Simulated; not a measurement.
# Ca2EuS3 (Eu on 33 % of the Ca sites, one arrangement): spectral function in the small cell's zone, part 3 of 3

Wanted: the spectral function A(k,E) of Ca2EuS3 (Eu on 33 % of the Ca sites, one arrangement) along the parent's path. Spin–orbit coupling is left out of the bands unless a step names it.

DFT, PBE+U, plane-wave PAW, default files, scalar-relativistic.

So far, gap on the k-mesh (eV): step 2 (relaxing the atoms) 1.45.

The structure was built from a prototype and need not be the compound's stable phase.

### 3. Unfolding onto the small cell (continued)

Broadened DOS, unweighted empty DOS against E, zero at the valence-band maximum; read off at these points:

E (eV), broadened DOS, unweighted empty DOS (states/eV/cell) and a bar:
```
    -0.95       0.00 
    -0.75       0.00 
    -0.55       0.00 
    -0.35       0.00 
    -0.15       0.00 
     0.05       0.00 
     0.15       0.00 
     0.35       0.00 
     0.55       0.00 
     0.75       0.00 
     0.95       0.01 
     1.15       0.04 
     1.35       0.13 #
     1.55       0.35 ##
     1.75       0.84 #####
     1.95       1.60 #########
     2.05       1.98 ###########
     2.25       2.44 #############
     2.45       2.53 ##############
     2.65       2.88 ################
     2.85       4.10 ######################
     3.05       5.53 ##############################
```

The spectra weight each projected shell by its atomic cross section (Dirac–Hartree–Slater) and angular factor, for linear light with the analyser at 54.7° from the polarisation. Broadening, on top of any smearing of the DOS itself: a Gaussian of 0.35 eV and a Lorentzian of 0.2 eV plus 0 times the binding energy (full widths), Fermi edge at 20 K. Curves are cut 10 eV under the photon energy, above any shell that the free atom's threshold puts out of reach, or at the lower edge of the window: 10.1 eV at 21.2 eV, 22.9 eV at 100 eV, 22.9 eV at 1486.7 eV, 22.9 eV at 5950 eV and 22.9 eV at 9251.7 eV. A star in tables and legends marks shells that hold the states left over by the projection (1.1 % of the filled ones), a stand-in for orbitals that the files don't project on. Dipole terms alone, which is rough above 3 keV; no background, satellites or final-state effects.

Share of each shell in the spectrum's area (%), by photon energy:

| shell | 21.2 eV | 100 eV | 1486.7 eV | 5950 eV | 9251.7 eV |
| --- | --- | --- | --- | --- | --- |
| Ca 3p | 0.0 | 23.4 | 27.4 | 15.6 | 11.2 |
| Eu 5p | 0.0 | 2.8 | 20.4 | 56.2 | 65.1 |
| Eu 5d | 13.3 | 0.2 | 1.7 | 1.7 | 1.3 |
| Eu 4f | 6.5 | 49.6 | 31.7 | 6.2 | 2.9 |
| S 3s | 0.0 | 5.4 | 10.4 | 15.8 | 15.9 |
| S 3p | 74.6 | 17.7 | 8.0 | 3.5 | 2.3 |
| Ca 3d* | 5.3 | 0.8 | 0.0 | 0.0 | 0.0 |

Cross sections used, in Mb an electron:

| shell | 21.2 eV | 100 eV | 1486.7 eV | 5950 eV | 9251.7 eV |
| --- | --- | --- | --- | --- | --- |
| Ca 3p | - | 0.22 | 0.0011 | 1.5e-5 | 3.2e-6 |
| Eu 5p | - | 0.055 | 0.0017 | 1.1e-4 | 3.8e-5 |
| Eu 5d | 2.6 | 0.013 | 5.5e-4 | 1.3e-5 | 2.9e-6 |
| Eu 4f | 0.21 | 0.80 | 0.0022 | 9.9e-6 | 1.4e-6 |
| S 3s | - | 0.12 | 9.8e-4 | 3.4e-5 | 1.0e-5 |
| S 3p | 1.1 | 0.13 | 2.5e-4 | 2.5e-6 | 5.0e-7 |
| Ca 3d* | 3.3 | 0.23 | 3.2e-5 | 9.2e-8 | 1.3e-8 |

States with weight above 0.08 nearest the zero at Γ of the zone, within the window kept, -3.7 to 3.9 eV (levels that the program groups as degenerate share a row):

| E (eV) | weight, total | spin |
| --- | --- | --- |
| -0.71 | 0.98 | down |
| -0.70 | 0.97 | down |
| -0.69 | 0.97 | down |
| -0.69 | 0.34 | up |
| -0.64 | 0.32 | up |
| -0.60 | 0.32 | up |
| -0.52 | 0.31 | up |
| -0.01 | 0.60 | up |
| 0.00 | 0.60 | up |
| 0.00 | 0.60 | up |

The largest force component on a free atom is 0.026 eV/Å, so the atoms are at rest for these settings too.

### 4. Before relaxation

The unrelaxed cell shows how much of the result comes from relaxation.

Input file input.yaml:

```yaml
crystal:
  lattice:
    - [2.8938125, -2.8938125, -5.787625]
    - [2.8938125, 5.787625, 2.8938125]
    - [2.8938125, -2.8938125, 5.787625]
  atoms:
    - { symbol: Ca, position: [0.6666666667, 0.3333333333, 0.0] }
    - { symbol: Ca, position: [0.5, 0.0, 0.5] }
    - { symbol: Ca, position: [0.8333333333, 0.6666666667, 0.5] }
    - { symbol: Ca, position: [0.0, 0.0, 0.0] }
    - { symbol: Eu, position: [0.3333333333, 0.6666666667, 0.0], spin: 7.0 }
    - { symbol: Eu, position: [0.1666666667, 0.3333333333, 0.5], spin: 7.0 }
    - { symbol: S, position: [0.75, 0.0, 0.25] }
    - { symbol: S, position: [0.5833333333, 0.6666666667, 0.75] }
    - { symbol: S, position: [0.9166666667, 0.3333333333, 0.75] }
    - { symbol: S, position: [0.0833333333, 0.6666666667, 0.25] }
    - { symbol: S, position: [0.4166666667, 0.3333333333, 0.25] }
    - { symbol: S, position: [0.25, 0.0, 0.75] }
magnetization:
  spin_polarized: true
kpoints:
  mp_grid: { grid: [4, 4, 4] }
scf:
  occupations: { method: fermi_dirac, width: 0.02 }
  n_extra_bands: 16
hamiltonian:
  xc: pbe
  pseudopotentials: { kind: paw }
  hubbard: [{ species: Eu, l: f, u_eff: 6 }]
output:
  forces: true
  stress: true
  efg: { contact_densities: true }
  dos:
    projected: true
    de: 0.05
    e_range: [-30, 12]
    method: { smearing: { sigma: 0.1, scheme: gaussian } }
  eigenstates:
    kpoints:
      - [0.0, 0.0, 0.0]
      - [-0.05, 0.1, -0.05]
      - [-0.1, 0.2, -0.1]
      - [-0.15, 0.3, -0.15]
      - [-0.2, 0.4, -0.2]
      - [-0.25, 0.5, -0.25]
      # [... 33 more points ...]
      - [-0.375, 0.125, -0.375]
      - [-0.4375, 0.0625, -0.4375]
    e_range: [-9.0, 7.0]
    unfold: { supercell_matrix: [[-2, 0, 1], [1, 0, 1], [0, 2, -1]] }
```

Run with:

```sh
$ dft run input.yaml --threads 8 --pin off --max-ram 12288MiB --backend cpu --events-out ev --progress --plain --runs-dir out
```

Numbers of over 12 decimals in the logs are rounded to 6 here.

The log of the run:

```text
[...]
Crystal: 12 atoms, lattice volume = 290.799 Å³
Basis set: ecut = 420 eV, 5695 PW (Γ), exchange–correlation on 96×96×96 points (8 copies of the dense FFT grid, shifted against one another)
Bands: 79, of which v1, the nominal top of the filled ones, is band 55 counted from 1 (54 counted from 0)
Symmetry: 4 space group operations
[...]
k-points: 24 of 64
[...]
SCF iter   1: F=—  HF=-30236.555407 eV  |F-HF|=—  |Δ(HF+E_count)|=         —  Δρ=3.37e-2 (↑3.37e-2 ↓2.55e-2)  dr2=9.01e0  dr2_m=8.98e-1  M=13.973 μB ∫|m|=14.115 μB  β_m=0.30  ethr=3.10e-3  ⟨swp⟩=11.8  Hψ=22709  notcnv=0  defer=209
[...]
SCF iter   8: F=—  HF=-30238.068843 eV  |F-HF|=—  |Δ(HF+E_count)|=   5.27e-6  Δρ=2.64e-5 (↑2.64e-5 ↓2.07e-5)  dr2=5.12e-6  dr2_m=7.97e-8  M=14.000 μB ∫|m|=14.302 μB  β_m=0.98  ethr=1.63e-7  ⟨swp⟩=2.1  Hψ=6382  notcnv=0  defer=1
Bands: 71, of which v1, the nominal top of the filled ones, is band 55 counted from 1 (54 counted from 0)
[...]
SCF iter   5: F=-30238.068863 eV  HF=-30238.068863 eV  |F-HF|=9.53e-10  |Δ(HF+E_count)|=   2.83e-8  Δρ=2.33e-6 (↑2.33e-6 ↓7.89e-7)  dr2=1.23e-8  dr2_m=4.32e-9  M=14.000 μB ∫|m|=14.302 μB  ethr=9.09e-11  ⟨swp⟩=6.2  Hψ=14911  notcnv=0
SCF 1 converged in 5 iterations: F = -30238.068863 eV  dr2 = 1.23e-8
[...]
SCF converged after 13 iterations (8 of them in the search for the orbital order of the open f shells)
Magnetization: 14.0000 μB (62.0000 up, 48.0000 down)
Absolute magnetization: 14.3023 μB (∫|ρ↑−ρ↓|, with the PAW one-centre terms)
[...]
Per-site moments (μB) at R_I (Å): [(0.00367584, 1.193698), (0.00363865, 1.193698), (0.00367584, 1.193698), (0.00363865, 1.193698), (6.828084, 1.193698), (6.828084, 1.193698), (-0.021017, 1.193698), (-0.019671, 1.193698), (-0.019671, 1.193698), (-0.019671, 1.193698), (-0.019671, 1.193698), (-0.021017, 1.193698)]
Free energy (F): -30238.068863 eV
[...]
Internal energy: -30238.068863 eV  (E = F + TS)
E sigma→0 (E₀):  -30238.068863 eV
Fermi energy:    8.115942 eV
[...]
--- Forces (eV/Å), atoms counted from 1 ---
  atom   1  Ca    -0.00032432    -0.00032432    -0.00000000
  atom   2  Ca     0.02251878     0.02251878    -0.00000000
  atom   3  Ca     0.00032432     0.00032432     0.00000000
  atom   4  Ca    -0.02251878    -0.02251878     0.00000000
  atom   5  Eu     0.02715722     0.02715722     0.00000000
  atom   6  Eu    -0.02715722    -0.02715722     0.00000000
  atom   7  S     -0.00000000     0.00000000     0.00000000
  atom   8  S      0.35402255     0.00010362    -0.35019870
  atom   9  S     -0.35402255    -0.00010362     0.35019870
  atom  10  S      0.00010362     0.35402255     0.35019870
  atom  11  S     -0.00010362    -0.35402255    -0.35019870
  atom  12  S      0.00000000     0.00000000     0.00000000
  max |Σ_I F_I| component: 3.16e-30 eV/Å
--- Stress (GPa, compression-positive) ---
        0.687379       0.000286       0.024147
        0.000286       0.687379      -0.024147
        0.024147      -0.024147       0.654218
  P = ⅓ Tr σ = 0.6763 GPa (6.763 kbar)
[...]
atom   1  Ca V_zz =    -0.142307   η = 0.0320   by run symmetry: allowed
[...]
atom   2  Ca V_zz =    +0.071413   η = 0.0313   by run symmetry: allowed
[...]
atom   3  Ca V_zz =    -0.142307   η = 0.0320   by run symmetry: allowed
[...]
atom   4  Ca V_zz =    +0.071413   η = 0.0313   by run symmetry: allowed
[...]
atom   5  Eu V_zz =    +0.409125   η = 0.0069   by run symmetry: allowed
[...]
atom   6  Eu V_zz =    +0.409125   η = 0.0069   by run symmetry: allowed
[...]
atom   7  S  V_zz =    -1.955107   η = 0.0097   by run symmetry: allowed
[...]
atom   8  S  V_zz =    +0.949420   η = 0.0212   by run symmetry: allowed
[...]
atom   9  S  V_zz =    +0.949420   η = 0.0212   by run symmetry: allowed
[...]
atom  10  S  V_zz =    +0.949420   η = 0.0212   by run symmetry: allowed
[...]
atom  11  S  V_zz =    +0.949420   η = 0.0212   by run symmetry: allowed
[...]
atom  12  S  V_zz =    -1.955107   η = 0.0097   by run symmetry: allowed
[...]
--- Band table (eV; the first three rows and the last of 48) ---
  k-point 0 ↑: bands = [... 51 lower, 6.8047, 6.8062, 6.8092, 6.8254, 6.8308, 6.8470, 6.8991, 6.9290, ... 12 higher]
  k-point 1 ↑: bands = [... 51 lower, 6.8007, 6.8103, 6.8315, 6.8395, 6.8564, 6.8799, 6.8879, 6.9439, ... 12 higher]
  k-point 2 ↑: bands = [... 51 lower, 6.7918, 6.8138, 6.8138, 6.9010, 6.9010, 6.9471, 6.9471, 6.9960, ... 12 higher]
  k-point 23 ↓: bands = [... 51 lower, 11.1374, 11.2170, 11.2482, 11.7615, 12.1071, 12.1350, 12.2637, 12.3057, ... 12 higher]
Occupation matrices written to <dir>
```

It took 17 s on 8 threads of AMD EPYC 9B45 (Zen 5), shared host; peak memory 2.1 GiB; 1.9 min of CPU time.

Numbers from this step:

```
free energy            : -30238.0689 eV
Fermi energy           : 8.116 eV
absolute magnetization : 14.30 μB
pressure               : 0.6763 GPa
gap on the k-mesh      : 1.352 eV
```

A(k,E), total, spin up over k along the path and E. Zero: valence-band maximum.

Values in eV⁻¹, 12 rows by 16 columns, each cell a mean:
```
3.9 0.9 0.1 0.0 0.0 0.3 0.2 1.0 3.0 3.8 2.1 0.4 0.0 0.2 0.7 0.0
0.2 1.0 0.3 0.0 0.3 0.7 0.0 0.0 0.1 0.2 0.1 0.0 0.0 0.0 0.1 0.2
0.0 0.0 0.7 0.8 0.6 0.0 0.0 0.0 0.0 0.0 0.0 0.0 0.0 0.0 0.0 0.7
1.1 0.3 0.1 0.1 0.1 0.1 0.1 0.1 0.4 1.0 0.1 0.1 0.1 0.1 0.1 0.1
2.0 2.4 2.5 2.2 2.2 2.1 2.0 2.2 2.5 2.0 2.4 2.2 2.1 2.1 2.2 2.2
2.4 1.8 1.8 1.8 1.6 1.0 1.1 1.7 2.0 2.3 2.0 1.6 1.3 0.8 0.5 1.7
0.1 0.8 0.9 1.1 1.3 1.9 1.2 0.9 0.3 0.1 0.8 0.5 0.8 1.6 2.3 1.2
0.0 0.0 0.1 0.1 0.1 0.1 0.7 0.2 0.0 0.0 0.1 0.8 0.9 0.5 0.1 0.1
0.0 0.0 0.0 0.0 0.0 0.0 0.0 0.0 0.0 0.0 0.0 0.0 0.0 0.0 0.0 0.0
0.0 0.0 0.0 0.0 0.0 0.0 0.0 0.0 0.0 0.0 0.0 0.0 0.0 0.0 0.0 0.0
0.0 0.0 0.0 0.0 0.0 0.0 0.0 0.0 0.0 0.0 0.0 0.0 0.0 0.0 0.0 0.0
0.0 0.0 0.0 0.0 0.0 0.0 0.0 0.0 0.0 0.0 0.0 0.0 0.0 0.0 0.0 0.0
```
Columns: k along the path (Å⁻¹) from 0 to 4.87 (not evenly spaced); rows upwards: E (eV) from -8.03 to 3.84.

Peaks of A(k,E) at the labelled points: for each region the eleven nearest the zero at most, each over 6 % of that point's highest, and the highest may be left out; weight and spread sum the levels within three half widths or 0.3 eV, so near peaks share levels. Peaks of the spectral function, the first 40 of 43 rows:

| point | weight on | E (eV) | A (1/eV) | weight near the peak | rms spread of levels (eV) |
| --- | --- | --- | --- | --- | --- |
| Γ | total | -1.38 | 13.54 | 2.186 | 0.008 |
| Γ | total | -0.8 | 18.75 | 4.26 | 0.102 |
| Γ | total | -0.66 | 6.552 | 4.26 | 0.102 |
| Γ | total | 0 | 11.38 | 1.769 | 0.001 |
| Γ | total | 3.2 | 25.79 | 7.559 | 0.12 |
| Γ | total | 3.4 | 19.32 | 6.669 | 0.109 |
| Γ | total | 3.9 | 13.29 | 3.783 | 0.093 |
| X | total | -2.78 | 7.071 | 1.943 | 0.073 |
| X | total | -2.68 | 6.416 | 1.938 | 0.072 |
| X | total | -1.66 | 9.352 | 3.346 | 0.145 |
| X | total | -1.4 | 6.821 | 2.793 | 0.141 |
| X | total | -0.6 | 4.958 | 2.052 | 0.13 |
| X | total | -0.46 | 3.73 | 2.407 | 0.149 |
| X | total | -0.32 | 4.933 | 2.083 | 0.133 |
| X | total | 1.36 | 6.547 | 1.95 | 0.103 |
| X | total | 1.56 | 6.577 | 1.95 | 0.103 |
| U | total | -2.6 | 13.68 | 3.817 | 0.08 |
| U | total | -2.54 | 13.25 | 3.738 | 0.067 |
| U | total | -1.9 | 5.187 | 1.99 | 0.105 |
| U | total | -1.78 | 5.091 | 2.109 | 0.126 |
| U | total | -1.5 | 1.332 | 1.224 | 0.102 |
| U | total | -0.62 | 6.166 | 2.279 | 0.099 |
| U | total | -0.52 | 5.218 | 2.279 | 0.099 |
| U | total | 2.76 | 6.872 | 1.923 | 0.066 |
| U | total | 2.88 | 6.901 | 1.931 | 0.069 |
| K | total | -2.54 | 11.8 | 3.818 | 0.114 |
| K | total | -2.4 | 5.664 | 3.666 | 0.13 |
| K | total | -2.12 | 2.109 | 1.925 | 0.232 |
| K | total | -1.88 | 6.486 | 2.042 | 0.128 |
| K | total | -1.7 | 6.065 | 1.868 | 0.102 |
| K | total | -0.62 | 9.705 | 2.122 | 0.051 |
| K | total | -0.06 | 0.984 | 0.176 | 0.034 |
| K | total | 2.76 | 6.532 | 1.908 | 0.069 |
| K | total | 2.88 | 6.79 | 1.908 | 0.069 |
| L | total | -3.78 | 9 | 1.965 | 0.032 |
| L | total | -2.04 | 14.46 | 4.025 | 0.084 |
| L | total | -0.64 | 7.034 | 2.242 | 0.077 |
| L | total | -0.56 | 6.339 | 2.242 | 0.077 |
| W | total | -2.42 | 20.18 | 5.324 | 0.069 |
| W | total | -2.34 | 16.22 | 5.492 | 0.085 |

Edge weights, by row:

| state (among the solved points) | E (eV) | k1 | k2 | k3 | weight |
| --- | --- | --- | --- | --- | --- |
| valence top | 0 | 0 | 0 | 0 | 0.588 |
| valence top | 0 | 0.3333 | 0.8333 | 0.6667 | 0.154 |
| valence top | 0 | 0.6667 | 0.1667 | 0.3333 | 0.154 |
| valence top | 0 | 0.3333 | 0.3333 | 0.6667 | 0.051 |
| conduction bottom | 1.352 | 0.5 | 0 | 0.5 | 0.973 |
| conduction bottom | 1.352 | 0.8333 | 0.8333 | 0.1667 | 0.01 |
| conduction bottom | 1.352 | 0.1667 | 0.1667 | 0.8333 | 0.01 |

This run's widths, added to any smearing of the DOS itself: Gaussian 0.6 eV, Lorentzian 0.05 eV plus 0.08 an eV of depth. The intensity by binding energy, zero at the valence-band maximum; values in % of the maximum within 13 eV:

| binding energy (eV) | 21.2 eV | 40.8 eV | 100 eV | 1486.7 eV | 5950 eV |
| --- | --- | --- | --- | --- | --- |
| -1 | 0.725 | 1.00 | 0.772 | 0.821 | 1.38 |
| 0 | 8.15 | 25.5 | 24.9 | 24.8 | 20.0 |
| 1 | 23.1 | 43.4 | 41.0 | 40.2 | 33.7 |
| 2 | 97.9 | 45.4 | 26.5 | 21.6 | 37.1 |
| 3 | 43.5 | 18.4 | 9.99 | 8.72 | 21.8 |
| 4 | 6.60 | 3.19 | 1.55 | 1.60 | 4.87 |
| 5 | 1.11 | 0.921 | 0.411 | 0.578 | 2.42 |
| 6 | 0.512 | 0.743 | 0.281 | 0.520 | 2.63 |
| 7 | 0.302 | 0.786 | 0.260 | 0.592 | 3.32 |
| 8 | 0.200 | 0.984 | 0.302 | 0.791 | 4.68 |
| 9 | 0.143 | 1.49 | 0.452 | 1.29 | 7.82 |
| 10 | 0.107 | 3.31 | 1.08 | 3.20 | 19.2 |
| 11 | - | 13.6 | 4.78 | 14.2 | 83.2 |
| 12 | - | 9.39 | 3.08 | 9.35 | 56.3 |
| 13 | - | 4.12 | 0.901 | 3.18 | 22.1 |
| 14 | - | 5.53 | 0.686 | 3.34 | 28.1 |
| 15 | - | 14.9 | 1.09 | 7.93 | 76.6 |
| 16 | - | 28.3 | 1.78 | 14.7 | 146 |
| 17 | - | 18.2 | 1.49 | 9.74 | 91.2 |
| 18 | - | 28.1 | 2.33 | 15.0 | 140 |
| 19 | - | 16.5 | 2.87 | 10.2 | 72.3 |
| 20 | - | 15.6 | 6.22 | 12.9 | 45.3 |
| 21 | - | 29.4 | 14.6 | 27.0 | 66.0 |
| 22 | - | 18.1 | 9.01 | 16.6 | 40.6 |
| 23 | - | 6.82 | 3.22 | 6.11 | 16.5 |

Spectra as before, but with a recipe of its own (widths, and in some runs the light), which changes peak heights and what is resolved: Gaussian 0.6 eV, Lorentzian 0.05 eV plus 0.08 times the binding energy, unpolarised light, analyser at 60°, Fermi edge at 77 K; some photon energies differ too.

Levels are drawn here with a half width of 0.05 eV, so heights of A(k,E) don't compare between steps with other widths.

Side by side:

| quantity | this run | base run | difference |
| --- | --- | --- | --- |
| gap on the k-mesh (eV) | 1.3518 | 1.4506 | -0.0987 |

One result that differs is the gap on the k-mesh, 1.35 eV against 1.45 eV.

### 5. What came out

| Item | Value |
| --- | --- |
| least gap of the main run, on its meshes and path | 1.45 eV |
| valence top among the solved points | 0.00 eV, weight 0.60 at (0.00, 0.00, 0.00) of the small cell's zone |
| conduction bottom among the solved points | 1.45 eV, weight 0.97 at (0.50, 0.00, 0.50) of the small cell's zone |
| weight of the stored levels near the edges (6 eV each way at most) held by levels of under half a state | 36 %, in 19.5 levels a point |
| strongest listed peak within 13 eV of the zero, at 1486.7 eV | 0.6 eV binding, mostly Eu 4f |
| strongest listed peak within 13 eV of the zero, at 21.2 eV | 1.8 eV binding, mostly S 3p |
| Eu 4f centre of the filled part | -0.69 eV (7.0 states an atom) |

In Ca2EuS3 (Eu on 33 % of the Ca sites, one arrangement), 42 % of the unfolded weight of the stored levels near the edges (6 eV each way at most) lies in levels of weight 0.8 or more, which follow one band of the small cell, and 36 % in levels under 0.5 (counting the strongest levels, 40 or so a point); close or degenerate levels can share a band's weight without a visible splitting, and the cell has a gap of 1.45 eV. At 21.2 eV the valence spectrum has its highest listed peaks within 9.65 eV at 1.8 eV (S 3p) and 2.8 eV (S 3p). At 1486.7 eV the valence spectrum has its highest listed peaks within 13 eV at 0.6 eV (Eu 4f) and 11.2 eV (S 3s), and the deeper Ca 3p line at 21.0 eV is higher still (without the spin–orbit splitting that a measurement shows). The shell named is the one with most of the intensity, cross sections included, not always the one with most states there. With atoms on the ideal sites, the gap moves from 1.45 to 1.35 eV. The state is magnetic, reached from one typed start; no other magnetic start was tried. The spectra rest on a 4×4×4 mesh, so closely spaced maxima can be ripples of the mesh. Band theory can't give the multiplets or the screened and unscreened peaks that open f shells show in photoemission, so the f part is a rough guide. Spin–orbit coupling is left out, which matters for the heavy atoms here. Semilocal Kohn–Sham gaps are too small. Point labels of the unfolded spectra are those of the small cell's ideal zone; band tables of other cells use their own zones, and a strained cell shifts the points a little. One cell of 12 atoms and one direction of each star were sampled; over many such cells the split levels would merge into broadened bands.

[Logs are printed without paths, hosts, clocks, repeated set-up lines and the standing remarks that a program may print on its own settings, such as how far it seeks lower states.]

[Hosts, paths, dates, database ids (printed as entryN), source tags and the programs' standing remarks are cut or masked in the printed files.]

[Maps of the electrostatic potential energy from the program leave out the sawtooth potential of an applied field or a dipole correction, so their vacuum need not be flat; work functions include it.]
